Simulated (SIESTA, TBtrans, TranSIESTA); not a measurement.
# Transport through two Ta(100) faces with their outer planes 3.2 Å apart

Wanted: T(E) and the current-voltage curve of two Ta(100) faces with their outer planes 3.2 Å apart. The current runs along the third cell vector; the first and last atoms are layers of the leads.

Calculated with SIESTA 5.4.2, TranSIESTA 5.4.2 and TBtrans 5.4.2; PBE, numerical atomic orbitals (DZP), PseudoDojo norm-conserving files converted to PSML; Green functions with half-infinite leads, in the first sound run; inputs show where later runs differ.

## Step 1: Starting point

The cell holds 12 atoms: 12 Ta. Cell: a = 3.320 Å, b = 3.320 Å, c = 21.460 Å, α = 90.0°, β = 90.0°, γ = 90.0°. Regions: left electrode layer, 4 atoms (4 Ta); scattering region, 4 atoms (4 Ta); right electrode layer, 4 atoms (4 Ta). The structure's axis is c.

Coordinates:

```cif
data_structure
_symmetry_space_group_name_H-M 'P 1'
_symmetry_Int_Tables_number 1
_cell_length_a 3.3200
_cell_length_b 3.3200
_cell_length_c 21.4600
_cell_angle_alpha 90.000
_cell_angle_beta 90.000
_cell_angle_gamma 90.000
_cell_volume 236.54
loop_
_atom_site_label
_atom_site_type_symbol
_atom_site_fract_x
_atom_site_fract_y
_atom_site_fract_z
_atom_site_occupancy
Ta1 Ta 0.00000 0.00000 0.03868 1
Ta2 Ta 0.50000 0.50000 0.11603 1
Ta3 Ta 0.00000 0.00000 0.19338 1
Ta4 Ta 0.50000 0.50000 0.27074 1
Ta5 Ta 0.00000 0.00000 0.34809 1
Ta6 Ta 0.50000 0.50000 0.42544 1
Ta7 Ta 0.00000 0.00000 0.57456 1
Ta8 Ta 0.50000 0.50000 0.65191 1
Ta9 Ta 0.00000 0.00000 0.72926 1
Ta10 Ta 0.50000 0.50000 0.80662 1
Ta11 Ta 0.00000 0.00000 0.88397 1
Ta12 Ta 0.50000 0.50000 0.96132 1
```

## Step 2: The electrode

First the electrode alone: a periodic run of one principal layer, saved for the self-energies. Its Fermi level is the reference for all that follows.

Input file ELEC.fdf:

```
SystemLabel ELEC
NumberOfAtoms 4
NumberOfSpecies 1
%block ChemicalSpeciesLabel
  1 73 Ta
%endblock ChemicalSpeciesLabel
LatticeConstant 1.0 Ang
%block LatticeVectors
  3.320000 0.000000 0.000000
  0.000000 3.320000 0.000000
  0.000000 0.000000 6.640000
%endblock LatticeVectors
AtomicCoordinatesFormat Ang
%block AtomicCoordinatesAndAtomicSpecies
  0.000000 0.000000 0.830000 1
  1.660000 1.660000 2.490000 1
  0.000000 0.000000 4.150000 1
  1.660000 1.660000 5.810000 1
%endblock AtomicCoordinatesAndAtomicSpecies
XC.Functional GGA
XC.Authors PBE
PAO.BasisSize DZP
PAO.EnergyShift 0.01 Ry
PAO.SplitNorm 0.15
Mesh.Cutoff 300 Ry
ElectronicTemperature 300 K
Spin non-polarized
MaxSCFIterations 200
SCF.MustConverge true
SCF.DM.Tolerance 0.0001
SCF.H.Tolerance 0.001 eV
SCF.Mixer.Method Pulay
SCF.Mixer.Weight 0.05
SCF.Mixer.History 10
WriteMullikenPop 1
%block kgrid.MonkhorstPack
  8 0 0 0.0
  0 8 0 0.0
  0 0 14 0.0
%endblock kgrid.MonkhorstPack
Diag.ParallelOverK true
TS.HS.Save true
TS.DE.Save true
```

Run with:

```sh
> OMP_NUM_THREADS=1 mpirun -n 8 siesta ELEC.fdf > main.lead.out
```

Log:

```text
[set-up: chosen lines alone; mixer, timer, moment and ruler lines and repeats of a warning are left out throughout]
                           *  WELCOME TO SIESTA  *
reinit: Reading from file ELEC.fdf
reinit: System Label: ELEC
Semicore shell(s) with  8 electrons included in the valence for Ta
%block PAO.Basis                 # Define Basis set
# WARNING: This information might be incomplete!
Ta                    5                    # Species label, number of l-shells
 n=5   0   1                         # n, l, Nzeta
   2.856
   1.000
 n=6   0   2                         # n, l, Nzeta
   6.776      5.012
   1.000      1.000
 n=5   1   1                         # n, l, Nzeta
   3.407
   1.000
 n=6   1   1                         # n, l, Nzeta
   6.776
   1.000
 n=5   2   2                         # n, l, Nzeta
   6.057      4.231
   1.000      1.000
%endblock PAO.Basis
siesta: System type = bulk
initatomlists: Number of atoms, orbitals, and projectors:      4    76   128
redata: Spin configuration                          = none
redata: Mesh Cutoff                                 =   300.0000 Ry
redata: Max. number of SCF Iter                     =      200
Total number of electrons:    52.000000
siesta: k-grid: Number of k-points = 488
Attempting to read DM from file... Failed...
InitMesh: MESH = 36 x 36 x 72 = 93312
InitMesh: Mesh cutoff (required, used) =   300.000   324.961 Ry
[...]
iscf     Eharris(eV)        E_KS(eV)     FreeEng(eV)     dDmax    Ef(eV) dHmax(eV)
   scf:    1    -7079.882229    -7080.986430    -7080.995951  0.721360 -2.813639  5.249567
   scf:    2    -7081.614792    -7081.302763    -7081.312344  0.018899 -2.862036  4.854755
   scf:    3    -7084.345432    -7083.163192    -7083.175221  0.196154 -3.539033  0.037239
   scf:    4    -7083.164395    -7083.163971    -7083.176014  0.003818 -3.524208  0.073413
   scf:    5    -7083.165109    -7083.164562    -7083.176631  0.010390 -3.538685  0.011110
   scf:    6    -7083.164573    -7083.164568    -7083.176637  0.000229 -3.539358  0.008370
   scf:    7    -7083.164569    -7083.164569    -7083.176640  0.001043 -3.542762  0.001549
mix: Pulay -- inversion failed, > SVD [rank/size] 3 / 6
   scf:    8    -7083.164570    -7083.164570    -7083.176641  0.000106 -3.542356  0.000254
   scf:    9    -7083.164570    -7083.164570    -7083.176641  0.000009 -3.542322  0.000135
SCF Convergence by DM+H criterion
max |DM_out - DM_in|         :     0.0000092798
max |H_out - H_in|      (eV) :     0.0001352049
SCF cycle converged after 9 iterations
[...]
siesta: E_KS(eV) =            -7083.1646
[...]
Max    0.000000    constrained
[...]
siesta: Final energy (eV):
siesta:  Band Struct. =   -1572.855929
siesta:       Kinetic =    1859.616721
siesta:       Hartree =     801.902644
siesta:         Edftu =       0.000000
siesta:       Eso     =       0.000000
siesta:    Ext. field =       0.000000
siesta:         Exch. =   -1497.572097
siesta:         Corr. =    -111.235603
siesta:     Bulk bias =       0.000000
siesta:   Exch.-corr. =   -1608.807700
siesta:  Ion-electron =   -3929.164748
siesta:       Ion-ion =   -4206.711487
siesta:       Ekinion =       0.000000
siesta: D3 dispersion =       0.000000
siesta:         Total =   -7083.164570
siesta:         Fermi =      -3.542322
[...]
WARNING: BASIS_ENTHALPY and BASIS_HARRIS_ENTHALPY files are deprecated. They will be removed in future releases.
[...]
Mulliken Atomic Populations:
Atom #   charge [q] valence [e]  Species
     1    -0.000000   13.000000  Ta
     2    -0.000000   13.000000  Ta
     3     0.000000   13.000000  Ta
     4     0.000000   13.000000  Ta
--------------------
 Total    -0.000000
[...]
Job completed
Job completed
```

Run time: 6.8 s. Hardware: 8 MPI ranks of Arm Neoverse V2, shared host; peak memory 1.4 GiB.

Numbers from this step:

```
free energy                                    : -7083.1766 eV
Fermi energy                                   : -3.542 eV
orbitals                                       : 76
largest coupling past the next principal layer : 0 eV
```

SIESTA lists orbital radii in bohr. The longest on the lead's atoms, 6.78 bohr, is 3.59 Å, so two such orbitals overlap up to 7.17 Å; the nearest atoms of layers two apart are 8.63 Å apart. The projectors of the pseudopotentials let the Hamiltonian reach a little farther than the overlap.

The open system couples each principal layer to its neighbours alone. The stored Hamiltonian has no element past the next layer.

## Step 3: Self-consistent junction, 0 V, case first run

This step: PBE, numerical atomic orbitals (DZP), PseudoDojo norm-conserving files converted to PSML; open system by non-equilibrium Green functions (TranSIESTA 5.4.2).

Now the junction itself. A periodic cycle gives a start, then the density is found from Green functions with open boundaries, summed on a complex contour that starts below the deepest valence shell.

Input file DEV.fdf:

```
SystemLabel DEV
NumberOfAtoms 12
NumberOfSpecies 1
%block ChemicalSpeciesLabel
  1 73 Ta
%endblock ChemicalSpeciesLabel
LatticeConstant 1.0 Ang
%block LatticeVectors
  3.320000 0.000000 0.000000
  0.000000 3.320000 0.000000
  0.000000 0.000000 21.460000
%endblock LatticeVectors
AtomicCoordinatesFormat Ang
%block AtomicCoordinatesAndAtomicSpecies
  0.000000 0.000000 0.830000 1
  1.660000 1.660000 2.490000 1
  0.000000 0.000000 4.150000 1
  1.660000 1.660000 5.810000 1
  0.000000 0.000000 7.470000 1
  1.660000 1.660000 9.130000 1
  0.000000 0.000000 12.330000 1
  1.660000 1.660000 13.990000 1
  0.000000 0.000000 15.650000 1
  1.660000 1.660000 17.310000 1
  0.000000 0.000000 18.970000 1
  1.660000 1.660000 20.630000 1
%endblock AtomicCoordinatesAndAtomicSpecies
XC.Functional GGA
XC.Authors PBE
PAO.BasisSize DZP
PAO.EnergyShift 0.01 Ry
PAO.SplitNorm 0.15
Mesh.Cutoff 300 Ry
ElectronicTemperature 300 K
Spin non-polarized
MaxSCFIterations 200
SCF.MustConverge true
SCF.DM.Tolerance 0.002
SCF.H.Tolerance 0.03 eV
TS.SCF.DM.Tolerance 0.0001
TS.SCF.H.Tolerance 2.205e-04 Ry
SCF.Mixer.Method Pulay
SCF.Mixer.Weight 0.05
SCF.Mixer.History 10
WriteMullikenPop 1
%block kgrid.MonkhorstPack
  8 0 0 0.0
  0 8 0 0.0
  0 0 3 0.0
%endblock kgrid.MonkhorstPack
%block TS.Elecs
  Left
  Right
%endblock TS.Elecs
%block TS.Elec.Left
  HS ELEC.TSHS
  DM-init bulk
  chemical-potential Left
  semi-inf-direction -A3
  electrode-position 1
  bulk true
  Eta 0.0001 eV
  Out-of-core true
  tbt.Out-of-core false
%endblock TS.Elec.Left
%block TS.Elec.Right
  HS ELEC.TSHS
  DM-init bulk
  chemical-potential Right
  semi-inf-direction +A3
  electrode-position end -1
  bulk true
  Eta 0.0001 eV
  Out-of-core true
  tbt.Out-of-core false
%endblock TS.Elec.Right
%block TS.ChemPots
  Left
  Right
%endblock TS.ChemPots
%block TS.ChemPot.Left
  mu V/2
  contour.eq
    begin
      C-Left
      T-Left
    end
%endblock TS.ChemPot.Left
%block TS.Contour.C-Left
  part circle
  from -90.0 eV + V/2 to -10 kT + V/2
  points 40
  method g-legendre
%endblock TS.Contour.C-Left
%block TS.Contour.T-Left
  part tail
  from prev to inf
  points 10
  method g-fermi
%endblock TS.Contour.T-Left
%block TS.ChemPot.Right
  mu -V/2
  contour.eq
    begin
      C-Right
      T-Right
    end
%endblock TS.ChemPot.Right
%block TS.Contour.C-Right
  part circle
  from -90.0 eV - V/2 to -10 kT - V/2
  points 40
  method g-legendre
%endblock TS.Contour.C-Right
%block TS.Contour.T-Right
  part tail
  from prev to inf
  points 10
  method g-fermi
%endblock TS.Contour.T-Right
TS.Elecs.Neglect.Principal true
TS.Contours.Eq.Pole 2.5 eV
%block TS.Contours.nEq
  neq
%endblock TS.Contours.nEq
%block TS.Contour.nEq.neq
  part line
  from -|V|/2 - 5 kT to |V|/2 + 5 kT
  delta 0.02 eV
  method mid-rule
%endblock TS.Contour.nEq.neq
Diag.ParallelOverK true
SaveElectrostaticPotential true
DM.UseSaveDM true
SolutionMethod transiesta
TS.Voltage 0 eV
TS.SCF.dQ.Converge false
TS.Contours.nEq.Eta 0.005 eV
```

Run with:

```sh
> OMP_NUM_THREADS=1 mpirun -n 8 siesta DEV.fdf > main.scf0.out
```

Log:

```text
[set-up: chosen lines alone; mixer, timer, moment and ruler lines and repeats of a warning are left out throughout]
                           *  WELCOME TO SIESTA  *
reinit: Reading from file DEV.fdf
reinit: System Label: DEV
Semicore shell(s) with  8 electrons included in the valence for Ta
# WARNING: This information might be incomplete!
siesta: System type = bulk
initatomlists: Number of atoms, orbitals, and projectors:     12   228   384
redata: Spin configuration                          = none
redata: Mesh Cutoff                                 =   300.0000 Ry
redata: Max. number of SCF Iter                     =      200
Total number of electrons:   156.000000
siesta: k-grid: Number of k-points = 110
Electrode: Left has very few k-points in the semi-infinite direction, at least 20 is recommended.
ts: Voltage                                         =    0.0000 Volts
ts: Electronic temperature                          =  300.000000 K
ts: Solution method                                 =    BTD
ts:           >> Electrodes <<
ts: >> Left
ts:   Semi-infinite direction for electrode         = negative wrt. E3
ts:   Chemical shift                                =    0.000000 eV
ts:   Electronic temperature                        =  300.000000 K
ts:   Bulk H, S in electrode region                 =    T
ts: >> Right
ts:   Semi-infinite direction for electrode         = positive wrt. E3
ts:   Chemical shift                                =    0.000000 eV
ts:   Electronic temperature                        =  300.000000 K
ts:   Bulk H, S in electrode region                 =    T
ts:            >> Residual contour <<
ts:    Number of poles                              =   16
ts:          >> Equilibrium contour <<
 Left principal cell is perfect!
 Right principal cell is perfect!
Attempting to read DM, EDM from TSDE file... Failed...
Attempting to read DM from file... Failed...
transiesta: Initialization run using siesta
InitMesh: MESH = 36 x 36 x 240 = 311040
InitMesh: Mesh cutoff (required, used) =   300.000   324.961 Ry
[...]
iscf     Eharris(eV)        E_KS(eV)     FreeEng(eV)     dDmax    Ef(eV) dHmax(eV)
   scf:    1   -21100.692045   -21192.535433   -21192.563316  0.722122 -2.664518 81.228489
   scf:    2   -17759.482649   -20214.185892   -20214.215218  0.748316 -4.100452364.063874
   scf:    3   -21298.652774   -21239.384937   -21239.416024  0.633576 -2.848243  8.634405
   scf:    4   -21233.253906   -21239.061324   -21239.090838  0.054995 -2.851700 22.476190
   scf:    5   -21186.709120   -21228.001586   -21228.034863  0.113921 -3.253036 41.733537
   scf:    6   -21250.062183   -21242.543385   -21242.578018  0.060804 -3.200537 13.702108
   scf:    7   -20717.196967   -21056.650287   -21056.689195  0.205722 -3.886652152.173601
   scf:    8   -20921.241477   -20991.339211   -20991.379850  0.051185 -3.934575176.731265
   scf:    9   -21332.017010   -21223.855323   -21223.896384  0.263987 -3.700965 52.624480
   scf:   10   -21254.295241   -21243.642329   -21243.682112  0.058693 -3.654551 19.257953
   scf:   11   -21247.416366   -21245.880432   -21245.918293  0.017361 -3.642651 10.065975
   scf:   12   -21246.646605   -21246.377833   -21246.414769  0.016023 -3.639193  6.274567
   scf:   13   -21246.809682   -21246.646412   -21246.683242  0.004081 -3.632321  2.596175
   scf:   14   -21246.705687   -21246.717942   -21246.754902  0.006277 -3.629926  0.524426
   scf:   15   -21246.719291   -21246.718804   -21246.755828  0.001173 -3.635035  0.482082
   scf:   16   -21246.720572   -21246.719766   -21246.756836  0.001126 -3.637430  0.400886
   scf:   17   -21246.721328   -21246.721025   -21246.758425  0.004646 -3.648989  0.178395
   scf:   18   -21246.716979   -21246.720056   -21246.757523  0.001002 -3.651439  0.353376
   scf:   19   -21246.720829   -21246.720483   -21246.757911  0.001235 -3.649900  0.309375
   scf:   20   -21246.721343   -21246.721310   -21246.758729  0.000513 -3.649514  0.010603
SCF Convergence by DM+H criterion
max |DM_out - DM_in|         :     0.0005125521
max |H_out - H_in|      (eV) :     0.0106031616
SCF cycle converged after 20 iterations
[...]
*  WELCOME TO TRANSIESTA  *
[...]
transiesta: Initializing bulk DM in electrodes.
[...]
transiesta: Charge distribution, target =    156.00000
Total charge                  [Q]  :    155.96116
Device                        [D]  :     50.09510
Left                          [E1] :    49.98545
Left                 / device [C1] :     1.94031
Right                         [E2] :    49.98545
Right                / device [C2] :     1.94030
Other                         [O]  :      2.01455
Excess charge                [dQ]  : -3.88424E-02
ts-q:         D        E1        C1        E2        C2         dQ
ts-q:    50.501    49.985     2.079    49.985     2.080  0.646E+00
[...]
iscf     Eharris(eV)        E_KS(eV)     FreeEng(eV)     dDmax    Ef(eV) dHmax(eV)
ts-scf:    1   -25964.017940   -25957.718993   -25957.718993  0.187016 -3.649514  7.523223
ts-q:  1395.235    49.985 -1342.721    49.985 -1352.409 -0.135E+04
[... further lines left out ...]
ts-q:    50.137    49.985     1.936    49.985     1.936 -0.511E-02
ts-scf:   27   -25948.767044   -25949.167518   -25949.167518  0.005347 -3.649514  0.070779
ts-q:    50.140    49.985     1.938    49.985     1.937  0.463E-03
ts-scf:   28   -25949.274553   -25949.220409   -25949.220409  0.001409 -3.649514  0.070862
ts-q:    50.139    49.985     1.938    49.985     1.937 -0.184E-02
ts-scf:   29   -25949.219965   -25949.220508   -25949.220508  0.002440 -3.649514  0.039725
ts-q:    50.139    49.985     1.938    49.985     1.937 -0.310E-03
ts-scf:   30   -25949.311903   -25949.266020   -25949.266020  0.001331 -3.649514  0.014316
ts-q:    50.140    49.985     1.938    49.985     1.938  0.846E-03
ts-scf:   31   -25949.351413   -25949.308575   -25949.308575  0.001388 -3.649514  0.020350
ts-q:    50.140    49.985     1.937    49.985     1.937 -0.791E-04
ts-scf:   32   -25949.330125   -25949.319469   -25949.319469  0.000977 -3.649514  0.011031
ts-q:    50.141    49.985     1.937    49.985     1.937 -0.626E-04
ts-scf:   33   -25949.320281   -25949.319876   -25949.319876  0.000742 -3.649514  0.020180
ts-q:    50.140    49.985     1.937    49.985     1.937 -0.588E-03
ts-scf:   34   -25949.298388   -25949.309200   -25949.309200  0.000116 -3.649514  0.008521
ts-q:    50.140    49.985     1.937    49.985     1.937 -0.914E-03
ts-scf:   35   -25949.283043   -25949.296164   -25949.296164  0.000260 -3.649514  0.009303
ts-q:    50.141    49.985     1.937    49.985     1.937 -0.715E-03
ts-scf:   36   -25949.309314   -25949.302713   -25949.302713  0.000159 -3.649514  0.004050
ts-q:    50.141    49.985     1.937    49.985     1.936 -0.802E-03
ts-scf:   37   -25949.304500   -25949.303618   -25949.303618  0.000151 -3.649514  0.002023
ts-q:    50.141    49.985     1.937    49.985     1.937 -0.765E-03
ts-scf:   38   -25949.305838   -25949.304723   -25949.304723  0.000031 -3.649514  0.001948
SCF Convergence by DM+H criterion
max |DM_out - DM_in|         :     0.0000313653
max |H_out - H_in|      (eV) :     0.0019481871
     Q(TS) - Q(dev)          :    -0.0007650185
SCF cycle converged after 38 iterations
[...]
siesta: E_KS(eV) =           -21246.6888
[...]
Max    0.807437    constrained
[...]
Max    0.265115    constrained
[...]
transiesta: Charge distribution, target =    156.00000
Total charge                  [Q]  :    155.99923
Device                        [D]  :     50.14069
Left                          [E1] :    49.98545
Left                 / device [C1] :     1.93659
Right                         [E2] :    49.98545
Right                / device [C2] :     1.93651
Other                         [O]  :      2.01455
Excess charge                [dQ]  : -7.65019E-04
[...]
siesta: Final energy (eV):
siesta:  Band Struct. =   -4756.975944
siesta:       Kinetic =    5562.314213
siesta:       Hartree =    4209.106815
siesta:         Edftu =       0.000000
siesta:       Eso     =       0.000000
siesta:    Ext. field =       0.000000
siesta:         Exch. =   -4486.469040
siesta:         Corr. =    -332.404037
siesta:     Bulk bias =       0.000000
siesta:   Exch.-corr. =   -4818.873077
siesta:  Ion-electron =  -15426.078036
siesta:       Ion-ion =  -10773.158728
siesta:       Ekinion =       0.000000
siesta: D3 dispersion =       0.000000
siesta:         Total =  -21246.688813
ts:         E-dN  =       0.000000
ts:     Band Stru =   -1628.260444
ts:       Kinetic =    1863.937346
ts:      Ion-elec =  -16430.317080
ts:         Total =  -25949.304723
siesta:         Fermi =      -3.649514
siesta: Atomic forces (eV/Ang):
siesta:      1   -0.000000    0.000000    0.005301
siesta:      2   -0.000000    0.000000    0.016566
siesta:      3    0.000001    0.000001   -0.011015
siesta:      4   -0.000001   -0.000001    0.806564
siesta:      5   -0.000001   -0.000000    0.265115
siesta:      6    0.000000   -0.000000   -0.053919
siesta:      7    0.000000   -0.000000    0.054995
siesta:      8   -0.000001   -0.000000   -0.264968
siesta:      9   -0.000001   -0.000001   -0.807437
siesta:     10    0.000001    0.000001    0.011401
siesta:     11   -0.000000    0.000000   -0.016894
siesta:     12   -0.000000    0.000000   -0.005710
siesta: ----------------------------------------
siesta:    Tot    0.000000    0.000000    0.000001
[...]
WARNING: BASIS_ENTHALPY and BASIS_HARRIS_ENTHALPY files are deprecated. They will be removed in future releases.
[...]
Mulliken Atomic Populations:
Atom #   charge [q] valence [e]  Species
     1    -0.000000   13.000000  Ta
     2    -0.000047   13.000047  Ta
     3    -0.000527   13.000527  Ta
     4     0.039554   12.960446  Ta
     5    -0.136363   13.136363  Ta
     6     0.097727   12.902273  Ta
     7     0.097739   12.902261  Ta
     8    -0.136339   13.136339  Ta
     9     0.039581   12.960419  Ta
    10    -0.000513   13.000513  Ta
    11    -0.000047   13.000047  Ta
    12    -0.000000   13.000000  Ta
--------------------
 Total     0.000765
[...]
Job completed
Job completed
```

Elapsed: 96 s, on 8 MPI ranks; peak memory 1.7 GiB.

Numbers from this step:

| Quantity | Value |
| --- | --- |
| orbitals | 228 |
| excess charge of the open region | -7.65e-4 e |

The open region is not held to a fixed charge; it ends 7.6e-4 electron under neutrality, which is small.

(Continued in part 2 of 4.)

[Logs are printed without paths, hosts, clocks, repeated set-up lines and the standing remarks that a program may print on its own settings, such as how far it seeks lower states.]

[Hosts, paths, dates, database ids (printed as entryN), source tags and the programs' standing remarks are cut or masked in the printed files.]

[The hand estimate by Mott's formula is printed only where it lies within 25 % of the full integral.]
